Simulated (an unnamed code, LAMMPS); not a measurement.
# Amorphous Si0.40C0.60 (202 atoms) under strain

Aim: relax amorphous Si0.40C0.60 (202 atoms), then change its volume and shape to read moduli from the stress.

Main program and level: unnamed code; Kohn-Sham DFT, PBEsol, PAW (set soft_1), plane waves.

### Step 1. The structure

The cell holds 202 atoms: 81 Si and 121 C. Cell: a = 12.910 Å, b = 12.910 Å, c = 12.910 Å, α = 90.0°, β = 90.0°, γ = 90.0°. 202 atoms (81 Si, 121 C) placed at random at 2.88 g/cm³, melted at 4500 K for 10 ps at fixed volume with the Erhart-Albe potential (Erhart and Albe, Phys. Rev. B 71, 035211 (2005)). Quenched from 4500 K to 700 K at 100 K/ps and fixed volume, held 5 ps, then minimised at fixed cell.

Limits known from the start: The quench rate of 100 K/ps is orders of magnitude faster than experiment, which tends to freeze in extra defects. The network of bonds at the start is that of the classical potential that made the cell, and needn't be the one that DFT or experiment would give. Sampling is at Γ alone.

### Step 2. Single point at the start

The forces at the start show how far the geometry lies from a minimum of this functional.

The input, input.yaml:

```yaml
crystal:
  lattice:
    - [12.9103, 0.0, 0.0]
    - [0.0, 12.9103, 0.0]
    - [0.0, 0.0, 12.9103]
  atoms:
    - { symbol: Si, position: [0.20006, 0.23198, 0.22021] }
    - { symbol: Si, position: [0.92919, 0.87538, 0.18492] }
    - { symbol: Si, position: [0.60734, 0.51675, 0.28989] }
    - { symbol: Si, position: [0.58834, 0.83175, 0.91888] }
    - { symbol: Si, position: [0.30576, 0.21157, 0.9869] }
    - { symbol: Si, position: [0.5668, 0.56344, 0.96047] }
    - { symbol: Si, position: [0.03474, 0.47972, 0.62998] }
    - { symbol: Si, position: [0.38915, 0.81564, 0.05268] }
    - { symbol: Si, position: [0.53731, 0.73855, 0.37155] }
    - { symbol: Si, position: [0.60251, 0.87468, 0.60118] }
    - { symbol: Si, position: [0.39132, 0.8734, 0.23325] }
    - { symbol: Si, position: [0.34064, 0.0356, 0.28225] }
    - { symbol: Si, position: [0.0826, 0.72728, 0.01656] }
    - { symbol: Si, position: [0.85273, 0.24678, 0.84477] }
    - { symbol: Si, position: [0.03856, 0.25757, 0.05826] }
    - { symbol: Si, position: [0.6888, 0.08518, 0.6235] }
    - { symbol: Si, position: [0.45472, 0.03905, 0.01939] }
    - { symbol: Si, position: [0.86066, 0.18227, 0.50715] }
    - { symbol: Si, position: [0.40452, 0.79176, 0.48973] }
    - { symbol: Si, position: [0.74373, 0.57712, 0.93785] }
    - { symbol: Si, position: [0.40721, 0.42745, 0.17786] }
    - { symbol: Si, position: [0.45396, 0.43965, 0.4414] }
    - { symbol: Si, position: [0.66887, 0.37895, 0.07934] }
    - { symbol: Si, position: [0.18299, 0.59099, 0.84521] }
    - { symbol: Si, position: [0.94138, 0.69555, 0.60506] }
    - { symbol: Si, position: [0.49206, 0.0461, 0.73446] }
    - { symbol: Si, position: [0.1684, 0.71384, 0.61901] }
    - { symbol: Si, position: [0.4554, 0.41588, 0.95177] }
    - { symbol: Si, position: [0.12208, 0.49593, 0.38194] }
    - { symbol: Si, position: [0.01191, 0.66184, 0.17868] }
    - { symbol: Si, position: [0.2618, 0.58208, 0.45714] }
    - { symbol: Si, position: [0.09448, 0.11631, 0.31508] }
    [... 164 atom lines left out ...]
    - { symbol: C, position: [0.12326, 0.85065, 0.2721] }
    - { symbol: C, position: [0.12188, 0.94306, 0.63972] }
    - { symbol: C, position: [0.78456, 0.15837, 0.05124] }
    - { symbol: C, position: [0.26971, 0.25512, 0.70894] }
    - { symbol: C, position: [0.63234, 0.23448, 0.77889] }
    - { symbol: C, position: [0.38801, 0.36721, 0.54432] }
kpoints:
  mp_grid: { grid: [1, 1, 1] }
hamiltonian:
  xc: pbesol
  pseudopotentials: { kind: paw, paw: { folder: soft_1 }, xc_functional: pbe }
scf:
  occupations: { method: fermi_dirac, width: 0.05 }
output:
  forces: true
```

The run is started by

```console
$ dft run input.yaml --threads 8 --pin off --max-ram 15872MiB --backend cpu --events-out ev --progress --plain --runs-dir out
```

Numbers of over 12 decimals in the logs are rounded to 6 here.

Output:

```text
Engine: dft, aarch64-unknown-linux-gnu
Pseudopotentials: kind: paw
Pseudopotential: Si, paw, valence charge 4, recommended cutoff 420 eV (normal), soft_1/Si.paw
Pseudopotential: C, paw, valence charge 4, recommended cutoff 420 eV (normal), soft_1/C.paw
[... 3 lines on functional and potentials left out ...]
Crystal: 202 atoms, lattice volume = 2151.835 Å³
Basis set: ecut = 420 eV, 42115 PW (Γ), exchange–correlation on 180×180×180 points (8 copies of the dense FFT grid, shifted against one another)
Bands: 606, of which v1, the nominal top of the filled ones, is band 404 counted from 1 (403 counted from 0)
Symmetry: 1 space group operations
Space group: P1 (ITA 1), of the structure as read, at distance tolerance 1.3e-4 Å
k-points: 1
[... 7 lines on functional and potentials left out ...]
Initial density: superposition of atomic densities (chi_scale 0.1, normalization cell, long waves kept (reshape's long-wave potential 1.00 eV rms))
Initial wavefunctions: pseudopotential atomic-orbital guess
Functional: x = pbesol(κ = 0.804, μ = 0.123457), c = pbesol(β = 0.046)
SCF iter   1: F=—  HF=-80160.713892 eV  |F-HF|=—  |Δ(HF+E_count)|=         —  Δρ=1.06e-1  dr2=6.52e2  ethr=3.10e-3  ⟨swp⟩=6.0  Hψ=2826  notcnv=0  defer=99
preconditioner: auto → Kerker (q_TF=auto, 2.317 Å⁻¹)  [metal: Δε(μ)=0.027 eV  Ē_g=11.521 eV  σ=0.050 eV  W_gap=0.14  n_scr=460 (ndim 8)  ℏωp=22.8 eV  f_vac=0.000  D(μ)=52.74/eV (n_scr^D=340)]
SCF iter   2: F=—  HF=-80095.421298 eV  |F-HF|=—  |Δ(HF+E_count)|=    6.53e1  Δρ=5.69e-2  dr2=2.68e2  ethr=3.10e-3  ⟨swp⟩=3.0  Hψ=1149  notcnv=0  defer=165
SCF iter   3: F=—  HF=-80060.616143 eV  |F-HF|=—  |Δ(HF+E_count)|=    3.48e1  Δρ=1.32e-2  dr2=1.74e1  ethr=3.10e-3  ⟨swp⟩=4.0  Hψ=1620  notcnv=0  defer=165
SCF iter   4: F=—  HF=-80058.844266 eV  |F-HF|=—  |Δ(HF+E_count)|=    1.77e0  Δρ=5.18e-3  dr2=2.72e0  ethr=2.15e-3  ⟨swp⟩=2.0  Hψ=493  notcnv=0  defer=165
SCF iter   5: F=—  HF=-80058.627822 eV  |F-HF|=—  |Δ(HF+E_count)|=   2.16e-1  Δρ=1.96e-3  dr2=2.58e-1  ethr=3.36e-4  ⟨swp⟩=4.0  Hψ=643  notcnv=0  defer=165
SCF iter   6: F=—  HF=-80058.603453 eV  |F-HF|=—  |Δ(HF+E_count)|=   2.44e-2  Δρ=7.76e-4  dr2=4.12e-2  ethr=3.19e-5  ⟨swp⟩=5.0  Hψ=1085  notcnv=0  defer=164
SCF iter   7: F=—  HF=-80058.601229 eV  |F-HF|=—  |Δ(HF+E_count)|=   2.22e-3  Δρ=2.48e-4  dr2=4.41e-3  ethr=5.10e-6  ⟨swp⟩=3.0  Hψ=867  notcnv=0  defer=164
SCF iter   8: F=—  HF=-80058.601191 eV  |F-HF|=—  |Δ(HF+E_count)|=   3.83e-5  Δρ=7.97e-5  dr2=4.95e-4  ethr=5.45e-7  ⟨swp⟩=3.0  Hψ=922  notcnv=0  defer=164
SCF iter   9: F=—  HF=-80058.601195 eV  |F-HF|=—  |Δ(HF+E_count)|=   3.85e-6  Δρ=2.69e-5  dr2=5.41e-5  ethr=6.13e-8  ⟨swp⟩=2.0  Hψ=506  notcnv=0  defer=164
SCF iter  10: F=—  HF=-80058.601083 eV  |F-HF|=—  |Δ(HF+E_count)|=   1.12e-4  Δρ=9.35e-6  dr2=4.22e-6  ethr=6.70e-9  ⟨swp⟩=3.0  Hψ=1203  notcnv=0  defer=164
SCF iter  11: F=—  HF=-80058.601083 eV  |F-HF|=—  |Δ(HF+E_count)|=   2.41e-7  Δρ=2.98e-6  dr2=6.13e-7  ethr=5.22e-10  ⟨swp⟩=3.0  Hψ=859  notcnv=0  defer=164
SCF iter  12: F=-80058.601082 eV  HF=-80058.601083 eV  |F-HF|=4.49e-8  |Δ(HF+E_count)|=   1.59e-8  Δρ=9.90e-7  dr2=7.14e-8  ethr=1.24e-11  ⟨swp⟩=4.0  Hψ=1703  notcnv=0
SCF 1 converged in 12 iterations: F = -80058.601082 eV  dr2 = 7.14e-8
  greatest PAW one-centre occupation: 0.679 electrons in one spin orbital (limit 2), on the C atom at site 134 (counted from 0), in its partial waves of l = 0
SCF converged after 12 iterations
Free energy (F): -80058.601082 eV
Harris-Foulkes:  -80058.601083 eV  (|F-HF|=4.49e-8)
Internal energy: -80058.124506 eV  (E = F + TS)
E sigma→0 (E₀):  -80058.362794 eV
Entropy (-TS):   -0.476577 eV (-2.359 meV/atom)
Fermi energy:    9.322732 eV
--- Per-component energies (eV) ---
  E_band       = 1575.874404
  E_kinetic    = 13985.014106
  E_local      = -17575.205769  (includes V_loc(G=0)·N_el)
  E_nonlocal   = 4682.420983
  E_hartree    = 6233.417632
  E_xc         = -10239.300349
  E_vxc        = -10941.563519  (∫ρ·V_xc dr)
  E_paw        = -51915.812782  (= ΣΔE_a)
  E_vpaw       = -1041.629179  (= ΣTr[D̂ρ^β])
  E_aug_tail   = 0.005041  (compensation charges beyond the density's cutoff)
  E_ewald      = -25233.772942
  E_core_change = 5.109576  (= ΣΔE_core)
  E_smearing   = -0.476577  (= −TS)
  E_closure    = -0.000000  (closes the sum)
  Σ components = -80058.601082   (vs F -80058.601082, Δ=0.00e0)
--- Forces (eV/Å), atoms counted from 1 ---
  atom   1  Si    -0.56971286    -0.23615673     0.37806004
  atom   2  Si     0.16890323    -0.08898638    -0.16881614
  atom   3  Si     0.48974015     0.70594177     0.75385160
  atom   4  Si     0.48863069     0.33799233     0.00614481
  atom   5  Si    -0.16415657    -0.04686786     0.00897088
  atom   6  Si     0.70056214     0.06952631    -0.61770904
  atom   7  Si     0.29654079    -0.38905086    -0.19930016
  atom   8  Si    -0.21086305     0.19760516     1.17462574
  atom   9  Si     0.15501185     0.40040942    -0.46518292
  atom  10  Si     0.00607124    -0.17828752    -0.23130276
  atom  11  Si    -0.70552715     0.30644057    -1.06551341
  atom  12  Si     0.48568267    -0.05346256    -0.00667370
  atom  13  Si     0.70136713    -0.97689634    -0.09170604
  atom  14  Si     0.06774345     0.02243610    -0.09083839
[...]
atom 201  C     -0.11699387     0.14535704     0.30758950
  atom 202  C      0.54236874    -0.00993116    -0.98114726
  max |Σ_I F_I| component: 4.63e-5 eV/Å
```

Wall time 23 s (8 threads of Arm Neoverse V2, shared host); peak memory 3.3 GiB; 2.9 min of CPU time.

The r.m.s. force at the start is 0.81 eV/Å.

### Step 3. Cell and atoms relaxed

The cell is relaxed with the atoms, since the starting lattice needn't suit this functional.

The input, input.yaml:

```yaml
crystal:
  lattice:
    - [12.9103, 0.0, 0.0]
    - [0.0, 12.9103, 0.0]
    - [0.0, 0.0, 12.9103]
  atoms:
    [... the 202 atom lines of step 2 ...]
kpoints:
  mp_grid: { grid: [1, 1, 1] }
hamiltonian:
  xc: pbesol
  pseudopotentials: { kind: paw, paw: { folder: soft_1 }, xc_functional: pbe }
scf:
  occupations: { method: fermi_dirac, width: 0.05 }
output:
  forces: true
relax:
  f_tol: 0.05
  max_steps: 150
  cell: {}
```

Output:

```text
[...]
Crystal: 202 atoms, lattice volume = 2151.835 Å³
Basis set: ecut = 420 eV, 42115 PW (Γ), exchange–correlation on 180×180×180 points (8 copies of the dense FFT grid, shifted against one another)
Bands: 606, of which v1, the nominal top of the filled ones, is band 404 counted from 1 (403 counted from 0)
Symmetry: 1 space group operations
[...]
k-points: 1
[...]
SCF iter   1: F=—  HF=-80160.713893 eV  |F-HF|=—  |Δ(HF+E_count)|=         —  Δρ=1.06e-1  dr2=6.52e2  ethr=3.10e-3  ⟨swp⟩=6.0  Hψ=2826  notcnv=0  defer=99
[...]
SCF iter  11: F=—  HF=-80058.601083 eV  |F-HF|=—  |Δ(HF+E_count)|=   2.41e-7  Δρ=2.98e-6  dr2=6.14e-7  ethr=5.22e-10  ⟨swp⟩=3.0  Hψ=859  notcnv=0  defer=164
SCF iter  12: F=-80058.601082 eV  HF=-80058.601083 eV  |F-HF|=4.48e-8  |Δ(HF+E_count)|=   1.58e-8  Δρ=9.90e-7  dr2=7.13e-8  ethr=1.24e-11  ⟨swp⟩=4.0  Hψ=1703  notcnv=0
SCF 1 converged in 12 iterations: F = -80058.601082 eV  dr2 = 7.13e-8
[...]
relax step   1: F+E_penalty+E_count = -80058.60108249 eV  Δ(F+E_penalty+E_count) = +0.000e0 eV  max|allowed force component| = 3.129e0 eV/Å  Δτ_max = 0.0000 Å  P = +1.036 GPa  Ω = 2151.835 Å³  (12 SCF iters, dr2 threshold 1.00e-7 eV, accepted)
[... from here on, the SCF cycles and remarks between the steps are left out ...]
relax step   2: F+E_penalty+E_count = -80068.09619918 eV  Δ(F+E_penalty+E_count) = -9.495e0 eV  max|allowed force component| = 1.950e0 eV/Å  Δτ_max = 0.1990 Å  P = -0.470 GPa  Ω = 2159.822 Å³  energy of the carried Pulay correction = -8.611e-3 eV  (7 SCF iters, dr2 threshold 2.02e-5 eV, accepted)
relax step   3: F+E_penalty+E_count = -80073.03286803 eV  Δ(F+E_penalty+E_count) = -4.937e0 eV  max|allowed force component| = 1.442e0 eV/Å  Δτ_max = 0.1950 Å  P = -0.045 GPa  Ω = 2146.113 Å³  energy of the carried Pulay correction = +6.189e-3 eV  (7 SCF iters, dr2 threshold 2.02e-5 eV, accepted)
relax step   4: F+E_penalty+E_count = -80075.29054479 eV  Δ(F+E_penalty+E_count) = -2.258e0 eV  max|allowed force component| = 1.548e0 eV/Å  Δτ_max = 0.1949 Å  P = +0.149 GPa  Ω = 2136.320 Å³  energy of the carried Pulay correction = +1.682e-2 eV  (8 SCF iters, dr2 threshold 2.02e-5 eV, accepted)
relax step   5: F+E_penalty+E_count = -80076.86996420 eV  Δ(F+E_penalty+E_count) = -1.579e0 eV  max|allowed force component| = 2.188e0 eV/Å  Δτ_max = 0.1951 Å  P = +0.299 GPa  Ω = 2127.621 Å³  energy of the carried Pulay correction = +2.630e-2 eV  (8 SCF iters, dr2 threshold 2.02e-5 eV, accepted)
relax step   6: F+E_penalty+E_count = -80078.45399416 eV  Δ(F+E_penalty+E_count) = -1.584e0 eV  max|allowed force component| = 8.814e-1 eV/Å  Δτ_max = 0.2000 Å  P = +0.087 GPa  Ω = 2124.268 Å³  energy of the carried Pulay correction = +2.997e-2 eV  (7 SCF iters, dr2 threshold 2.02e-5 eV, accepted)
relax step   7: F+E_penalty+E_count = -80079.17801587 eV  Δ(F+E_penalty+E_count) = -7.240e-1 eV  max|allowed force component| = 1.208e0 eV/Å  Δτ_max = 0.1942 Å  P = +0.103 GPa  Ω = 2120.915 Å³  energy of the carried Pulay correction = +3.364e-2 eV  (7 SCF iters, dr2 threshold 2.02e-5 eV, accepted)
relax step   8: F+E_penalty+E_count = -80079.62898749 eV  Δ(F+E_penalty+E_count) = -4.510e-1 eV  max|allowed force component| = 9.350e-1 eV/Å  Δτ_max = 0.1318 Å  P = -0.229 GPa  Ω = 2125.257 Å³  energy of the carried Pulay correction = +2.889e-2 eV  (7 SCF iters, dr2 threshold 2.02e-5 eV, accepted)
relax step   9: F+E_penalty+E_count = -80080.68365485 eV  Δ(F+E_penalty+E_count) = -1.055e0 eV  max|allowed force component| = 1.436e0 eV/Å  Δτ_max = 0.2000 Å  P = -0.209 GPa  Ω = 2121.059 Å³  energy of the carried Pulay correction = +3.348e-2 eV  (7 SCF iters, dr2 threshold 2.02e-5 eV, accepted)
relax step  10: F+E_penalty+E_count = -80081.74491934 eV  Δ(F+E_penalty+E_count) = -1.061e0 eV  max|allowed force component| = 1.159e0 eV/Å  Δτ_max = 0.1947 Å  P = +0.117 GPa  Ω = 2114.100 Å³  energy of the carried Pulay correction = +4.112e-2 eV  (6 SCF iters, dr2 threshold 2.02e-5 eV, accepted)
relax step  11: F+E_penalty+E_count = -80082.50909462 eV  Δ(F+E_penalty+E_count) = -7.642e-1 eV  max|allowed force component| = 1.052e0 eV/Å  Δτ_max = 0.2000 Å  P = +0.093 GPa  Ω = 2111.258 Å³  energy of the carried Pulay correction = +4.425e-2 eV  (7 SCF iters, dr2 threshold 2.02e-5 eV, accepted)
relax step  12: F+E_penalty+E_count = -80082.50991693 eV  Δ(F+E_penalty+E_count) = -8.223e-4 eV  max|allowed force component| = 2.355e0 eV/Å  Δτ_max = 0.1303 Å  P = -0.036 GPa  Ω = 2111.640 Å³  energy of the carried Pulay correction = +4.383e-2 eV  (7 SCF iters, dr2 threshold 2.02e-5 eV, accepted)
relax step  13: F+E_penalty+E_count = -80082.60647054 eV  Δ(F+E_penalty+E_count) = -9.655e-2 eV  max|allowed force component| = 1.306e0 eV/Å  Δτ_max = 0.1047 Å  P = -0.078 GPa  Ω = 2114.039 Å³  energy of the carried Pulay correction = +4.119e-2 eV  (6 SCF iters, dr2 threshold 2.02e-5 eV, accepted)
[...]
relax step  42: F+E_penalty+E_count = -80088.34580587 eV  Δ(F+E_penalty+E_count) = -6.662e-2 eV  max|allowed force component| = 1.392e-1 eV/Å  Δτ_max = 0.0534 Å  P = -0.016 GPa  Ω = 2107.817 Å³  energy of the carried Pulay correction = +4.804e-2 eV  (9 SCF iters, accepted)
[...]
relax step  48: F+E_penalty+E_count = -80088.37145228 eV  Δ(F+E_penalty+E_count) = +3.990e-2 eV  max|allowed force component| = 8.225e-1 eV/Å  Δτ_max = 0.1527 Å  P = -0.023 GPa  Ω = 2106.782 Å³  energy of the carried Pulay correction = +4.918e-2 eV  (6 SCF iters, dr2 threshold 1.70e-5 eV, rejected (line search))
relax step  49: F+E_penalty+E_count = -80088.44498337 eV  Δ(F+E_penalty+E_count) = -3.363e-2 eV  max|allowed force component| = 3.950e-1 eV/Å  Δτ_max = 0.0743 Å  P = +0.046 GPa  Ω = 2106.216 Å³  energy of the carried Pulay correction = +4.981e-2 eV  (9 SCF iters, accepted)
[...]
relax step  54: F+E_penalty+E_count = -80088.51148259 eV  Δ(F+E_penalty+E_count) = -5.358e-2 eV  max|allowed force component| = 4.662e-1 eV/Å  Δτ_max = 0.1953 Å  P = -0.036 GPa  Ω = 2105.285 Å³  energy of the carried Pulay correction = +5.083e-2 eV  (7 SCF iters, dr2 threshold 5.17e-7 eV, accepted)
relax step  55: F+E_penalty+E_count = -80088.41322861 eV  Δ(F+E_penalty+E_count) = +9.825e-2 eV  max|allowed force component| = 1.206e0 eV/Å  Δτ_max = 0.1950 Å  P = -0.038 GPa  Ω = 2104.482 Å³  energy of the carried Pulay correction = +5.172e-2 eV  (6 SCF iters, dr2 threshold 1.36e-5 eV, rejected (line search))
relax step  56: F+E_penalty+E_count = -80088.57564222 eV  Δ(F+E_penalty+E_count) = -6.416e-2 eV  max|allowed force component| = 8.234e-1 eV/Å  Δτ_max = 0.0945 Å  P = +0.003 GPa  Ω = 2106.151 Å³  energy of the carried Pulay correction = +4.988e-2 eV  (9 SCF iters, accepted)
relax step  57: F+E_penalty+E_count = -80088.62666052 eV  Δ(F+E_penalty+E_count) = -5.102e-2 eV  max|allowed force component| = 2.796e-1 eV/Å  Δτ_max = 0.0607 Å  P = +0.027 GPa  Ω = 2105.735 Å³  energy of the carried Pulay correction = +5.034e-2 eV  (6 SCF iters, dr2 threshold 2.02e-5 eV, accepted)
relax step  58: F+E_penalty+E_count = -80088.64088650 eV  Δ(F+E_penalty+E_count) = -1.423e-2 eV  max|allowed force component| = 8.099e-2 eV/Å  Δτ_max = 0.0220 Å  P = -0.035 GPa  Ω = 2106.259 Å³  energy of the carried Pulay correction = +4.976e-2 eV  (6 SCF iters, dr2 threshold 4.88e-6 eV, accepted)
relax step  59: F+E_penalty+E_count = -80088.64704098 eV  Δ(F+E_penalty+E_count) = -6.154e-3 eV  max|allowed force component| = 9.741e-2 eV/Å  Δτ_max = 0.0108 Å  P = +0.026 GPa  Ω = 2105.830 Å³  energy of the carried Pulay correction = +5.023e-2 eV  (6 SCF iters, dr2 threshold 4.10e-7 eV, accepted)
relax step  60: F+E_penalty+E_count = -80088.65132819 eV  Δ(F+E_penalty+E_count) = -4.287e-3 eV  max|allowed force component| = 5.322e-2 eV/Å  Δτ_max = 0.0231 Å  P = -0.021 GPa  Ω = 2106.785 Å³  energy of the carried Pulay correction = +4.918e-2 eV  (6 SCF iters, dr2 threshold 5.93e-7 eV, accepted)
relax step  61: F+E_penalty+E_count = -80088.65329611 eV  Δ(F+E_penalty+E_count) = -1.968e-3 eV  max|allowed force component| = 4.904e-2 eV/Å  Δτ_max = 0.0135 Å  P = +0.025 GPa  Ω = 2106.375 Å³  energy of the carried Pulay correction = +4.963e-2 eV  (6 SCF iters, dr2 threshold 1.77e-7 eV, accepted)
relax step  62: F+E_penalty+E_count = -80088.65434345 eV  Δ(F+E_penalty+E_count) = -1.047e-3 eV  max|allowed force component| = 2.479e-2 eV/Å  Δτ_max = 0.0087 Å  P = +0.007 GPa  Ω = 2106.661 Å³  energy of the carried Pulay correction = +4.931e-2 eV  (7 SCF iters, dr2 threshold 6.74e-9 eV, accepted)
relax step  63: F+E_penalty+E_count = -80088.61294550 eV  Δ(F+E_penalty+E_count) = +4.140e-2 eV  max|allowed force component| = 2.501e-2 eV/Å  Δτ_max = 0.0000 Å  P = -0.022 GPa  Ω = 2106.661 Å³  stress off target by 6.28e-2 GPa  SCF on the basis re-selected at this cell (its energy is not comparable with the rows above)  (6 SCF iters)
relax step  64: F+E_penalty+E_count = -80088.61449129 eV  Δ(F+E_penalty+E_count) = -1.546e-3 eV  max|allowed force component| = 2.097e-2 eV/Å  Δτ_max = 0.0140 Å  P = +0.019 GPa  Ω = 2106.264 Å³  energy of the carried Pulay correction = +4.602e-4 eV  (7 SCF iters, dr2 threshold 9.85e-9 eV, accepted)
relax step  65: F+E_penalty+E_count = -80088.61416707 eV  Δ(F+E_penalty+E_count) = +3.242e-4 eV  max|allowed force component| = 2.097e-2 eV/Å  Δτ_max = 0.0000 Å  P = +0.019 GPa  Ω = 2106.264 Å³  stress off target by 3.68e-2 GPa  SCF on the basis re-selected at this cell (its energy is not comparable with the rows above)  (8 SCF iters)
[...]
SCF converged after 8 iterations
Free energy (F): -80088.614167 eV
[...]
Internal energy: -80088.446421 eV  (E = F + TS)
E sigma→0 (E₀):  -80088.530294 eV
Entropy (-TS):   -0.167746 eV (-0.830 meV/atom)
Fermi energy:    9.698800 eV
[...]
Σ components = -80088.614167   (vs F -80088.614167, Δ=0.00e0)
--- Forces (eV/Å), atoms counted from 1 ---
  atom   1  Si     0.00097442     0.00247214     0.00051966
  atom   2  Si    -0.00576107    -0.00179602     0.00241197
  atom   3  Si     0.00366936    -0.00094620    -0.00063685
  atom   4  Si     0.00342833     0.00278344    -0.00054686
[...]
atom 202  C     -0.00403806    -0.01642646    -0.00045245
  max |Σ_I F_I| component: 1.81e-6 eV/Å
--- Stress (GPa, compression-positive) ---
        0.034823      -0.004322       0.004696
       -0.004323       0.010553      -0.005237
        0.004696      -0.005236       0.010599
  P = ⅓ Tr σ = 0.0187 GPa (0.187 kbar)
--- Relaxed structure (63 steps of the walk, 59 accepted, 2 SCFs on fresh bases) ---
  F+E_penalty+E_count = -80088.61416707 eV   max|allowed force component| = 2.097e-2 eV/Å   (the final SCF, on the basis selected at the relaxed cell)
  cell:  # Å, volume = 2106.2642 Å³
    - [12.597193, 0.021528, -0.097769]
    - [0.021528, 12.891892, 0.044004]
    - [-0.097769, 0.044004, 12.970422]
  atoms:
    - { symbol: Si, position: [0.193687, 0.206103, 0.215498] }
    - { symbol: Si, position: [0.924346, 0.867652, 0.179143] }
    - { symbol: Si, position: [0.644723, 0.488408, 0.267713] }
    - { symbol: Si, position: [0.572035, 0.855691, 0.924167] }
[...]
- { symbol: C, position: [0.409327, 0.354855, 0.572368] }
```

Run time: 19 min. Hardware: 8 threads; peak memory 3.4 GiB.

The relaxation converged after 63 steps, with a largest force component of 0.021 eV/Å.

[end of part 1 of 3]

[Logs are printed without paths, hosts, clocks, repeated set-up lines and the standing remarks that a program may print on its own settings, such as how far it seeks lower states.]

[Hosts, paths, dates, database ids (printed as entryN), source tags and the programs' standing remarks are cut or masked in the printed files.]
